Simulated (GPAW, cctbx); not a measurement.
# Bonding in LiHg as X-rays see it

Question: by how much does bonding change the X-ray structure factors of LiHg, and what does a routine refinement make of it?

The structure was built from the caesium chloride structure type, with a starting volume within about 10 % of a database entry's, and then relaxed; it need not be the stable form. All numbers below are calculated.

## Step 1: Relax the structure

The density hangs on the geometry, so cell and atoms are relaxed first, with the symmetry held. The cutoff is set higher than for the density because stress converges slowly with plane waves.

Settings: GPAW 26.7.0, PBE, 670 eV, 6×6×6 k-points, Fermi–Dirac width 0.1 eV, BFGS to 0.03 eV/Å.

```text
cell
1.0
     3.346331792    0.000000000    0.000000000
     0.000000000    3.346331792    0.000000000
     0.000000000    0.000000000    3.346331792
Li Hg
1 1
Direct
0.000000000 0.000000000 0.000000000
0.500000000 0.500000000 0.500000000
```

```console
$ OMP_NUM_THREADS=1 gpaw python run.py > gpaw.log
```

```text
BFGS:    0       -3.564091        0.055045
BFGS:    1       -3.564222        0.050557
BFGS:    2       -3.564875        0.002632
cell  3.3625 3.3625 3.3625  90.00 90.00 90.00
volume 38.018 A^3, largest force 0.000 eV/A, largest stress 0.02 GPa
```

After 2 steps the volume has changed by +1.5 % and the energy by -0.001 eV; the largest stress left is 0.02 GPa. It took 38 s on 1 core of Intel(R) Xeon(R) Processor @ 2.80GHz (Skylake/Cascade Lake) (shared host), peak memory 0.18 GiB.

Relaxed structure: Pm-3m (no. 221), a = 3.3625 Å, b = 3.3625 Å, c = 3.3625 Å, α = 90.00°, β = 90.00°, γ = 90.00°.

```
atom  mult.    x    y    z
 Hg1      1  1/2  1/2  1/2
 Li1      1    0    0    0
```

## Step 2: Density and charge transfer

X-rays see the whole electron density, so the PAW density is rebuilt with its core regions. Subtracting spherical free atoms from the same code cancels the cores and leaves the deformation density Δρ, the part due to bonding.

Settings: PBE, 550 eV, 7×7×7 k-points, Fermi–Dirac width 0.1 eV; primitive cell of 2 atoms.

```console
$ OMP_NUM_THREADS=1 gpaw python run.py > gpaw.log
```

```text
|iter:   1|       0s |   -3.960723 | -0.11 |       |
|iter:   2|       1s |   -3.863822 | -2.44 | -1.27 |
|iter:   3|       1s |   -3.579925 | -2.19 | -1.33 |
...
|iter:   8|       5s |   -3.599394c| -6.90 | -4.11c|
|iter:   9|       5s |   -3.599395c| -6.51 | -4.63c|
|iter:  10|       6s |   -3.599395c| -8.34c| -5.30c|
```

```text
grid (40, 40, 40)  electrons 83.000  moved by bonding 0.238 e
deformation density beyond 0.5 A of the nuclei: max 0.017, min -0.043 e/A^3
atom        x       y       z   Voronoi charge  moment
Hg1    0.5000  0.5000  0.5000      0.134       0.00
Li2    0.0000  0.0000  0.0000     -0.134       0.00
mean inner potential of superposed free atoms 17.886 V
total magnetic moment 0.000 muB
```

Deformation density in a plane through the shortest contact of the Hg atom at the origin, in 0.01 e/Å³ (clipped at ±99); x from -1.6 to 4.5 Å, y from 2.4 down to -2.4 Å:

```text
 -1  -3  -1   1   1   0   .   .   0   1   1  -3  -3   .   .  -3
 -3  -3   1   1   1   0   0   0   0   1   1  -1  -4  -3  -3  -4
 -1   1   2   1   1   1   1   1   0   1   1   1   0  -2  -2   0
  1   2   1   0  -1   0   1   1   1   1   1   1   1   1   1   2
  1   1  -2  -4  -3  -4  -2   1   1   0   0   0   0   1   1   1
  1   0  -4  -1   .  -3  -4   0   1   0   0   .   0   0   1   1
  1  -1  -3   .   .   .  -4   0   1   0   .   .   .   0   1   0
  1   0  -4  -4   .  -1  -4   0   1   0   0   .   0   0   1   1
  1   1  -2  -4  -3  -4  -2   1   1   1   0   0   0   0   1   1
  1   1   1   0  -1   0   1   2   1   1   1   1   1   1   1   1
  0   1   1   1   1   1   2   1  -1  -2   0   1   1   1   0   1
  0   0   0   0   1   1   0  -4  -3  -3  -4  -1   1   1   0   0
  0   .   .   0   1   1  -2  -3   .   .  -3  -4   1   1   0   0
```

Atoms in or within 0.15 Å of the plane: Hg (0.0, 0.0), Li (2.9, 0.0) Å. Dots mark points within about 0.45 Å of a nucleus; large values next to them are atomic features.

Li gains most (-0.13 e) and Hg loses most (+0.13 e), which isn't the order of electronegativity: valence and coordination count too, and Voronoi cells cut space at the midplane whatever the atoms' sizes. Along the shortest contact from the Hg atom at the map's origin, Hg–Li at 2.91 Å, Δρ is +0.01 e/Å³ at the midpoint: little piles up between the atoms, as is usual in a metallic crystal, which this run finds. At the midpoints of other shortest contacts it is +0.02 (Hg–Hg, 3.36 Å) and +0.01 (Li–Li, 3.36 Å) e/Å³. Point values carry grid noise of about 0.01 e/Å³. The run needed 10 iterations, 14 s.

## Step 3: Structure factors

The Fourier components of Δρ, added to those of the free atoms, give the static X-ray structure factors; the Mott–Bethe relation turns them into the Fourier components V of the potential that fast electrons feel.

```text
static structure factors of the conventional cell: F in electrons, V (Mott-Bethe) in volts
   h  k  l      d  |F| table  |F| free   |F| DFT   change   |V| free  |V| DFT  change %
   0  1  0  3.3625    70.395    70.383    70.235   -0.148     9.021    9.222      2.2
   0  1  1  2.3776    68.919    68.897    68.786   -0.111     9.612    9.688      0.8
   1  1  1  1.9413    61.809    61.764    61.729   -0.035     6.923    6.939      0.2
   0  2  0  1.6812    61.911    61.823    61.826    0.003     7.217    7.216     -0.0
   0  2  1  1.5038    56.422    56.347    56.375    0.028     5.631    5.623     -0.1
   1  2  1  1.3727    57.028    56.948    56.977    0.030     5.919    5.912     -0.1
   0  2  2  1.1888    53.275    53.241    53.261    0.020     5.071    5.067     -0.1
   1  2  2  1.1208    49.375    49.387    49.399    0.012     4.182    4.180     -0.0
   0  3  0  1.1208    49.375    49.387    49.399    0.012     4.182    4.180     -0.0
   0  3  1  1.0633    50.265    50.268    50.272    0.003     4.462    4.461     -0.0
   1  3  1  1.0138    46.870    46.906    46.908    0.002     3.729    3.729     -0.0
   2  2  2  0.9707    47.781    47.797    47.787   -0.010     3.999    4.000      0.0
   0  3  2  0.9326    44.783    44.817    44.813   -0.005     3.375    3.375      0.0
```

The largest X-ray change is -0.15 e on 010, 0.2 % of |F|. For electrons V goes as (Z − F)/g², so a change of F counts against Z − F, which is small at low angle and wherever the atoms' terms cancel: |V| of 010 moves by +2.2 % (9.02 to 9.22 V) against -0.2 % in |F|. The last three rows change by 0.01 e or less, against 0.15 e at the top: the effect is concentrated at low angle. The tabulated Hartree–Fock atoms differ from the free DFT atoms by up to 0.09 e, so the choice of reference atom matters too.

## Step 4: What a spherical-atom refinement makes of it

Routine crystallography fits spherical atoms. To see the bias, intensities are simulated from tabulated atoms plus the DFT change ΔF, so that bonding alone can misfit (1308 reflections of the full sphere, merged to the counts below, to 0.5 Å, 1 % proportional noise plus counting noise, assumed isotropic U as listed, Δρ smeared by the mean U) and refined with cctbx over different ranges.

| range | data | R1 | GooF | U Hg1 (true 0.005) | U Li1 (true 0.0127) | largest shift (Å) | Δρ max, min (e/Å³) |
| --- | --- | --- | --- | --- | --- | --- | --- |
| all data | 53 | 0.0012 | 0.97 | 0.0050 | 0.0132 | 0.0000 | 0.16, -0.18 |
| low resolution, d > 0.84 | 15 | 0.0014 | 1.02 | 0.0049 | 0.0131 | 0.0000 | 0.12, -0.10 |
| high order, d < 0.75 | 32 | 0.0012 | 0.98 | 0.0050 | 0.0131 | 0.0000 | 0.14, -0.09 |
| occupancies free, d > 0.7 | 23 | 0.0012 | 0.94 | 0.0050 | 0.0134 | 0.0000 | 0.10, -0.13 |

With all data GooF is 0.97, so at this noise the bonding hardly shows; the top residual peak, near noise level, lies 1.68 Å from Hg and 1.68 Å from Hg, between them. No U is off by more than 3 s.u. at low resolution. Symmetry fixes every coordinate, so the shifts are zero by construction. With Hg1 held at 1 and the scale free, the other occupancies refine to Li1 1.005(0.032), within three s.u. of full.

## Step 5: Answer

Bonding moves 0.24 e in the primitive cell of LiHg and changes the structure factors of the conventional cell in the table above by at most 0.15 e (010, 0.2 %). The shortest bond, Hg–Li, has Δρ = +0.01 e/Å³ at its midpoint, with no localised bond charge. With all data GooF is 0.97, so at this noise the bonding hardly shows. Limits: static density, frozen cores, no spin–orbit coupling.

[Outputs are excerpts: Python notices, other lines and further rows are left out; steps that failed or that the build refused (PBEsol, TPSS) are not shown.]

[Logs are printed without paths, hosts, clocks, repeated set-up lines and the standing remarks that a program may print on its own settings, such as how far it seeks lower states.]
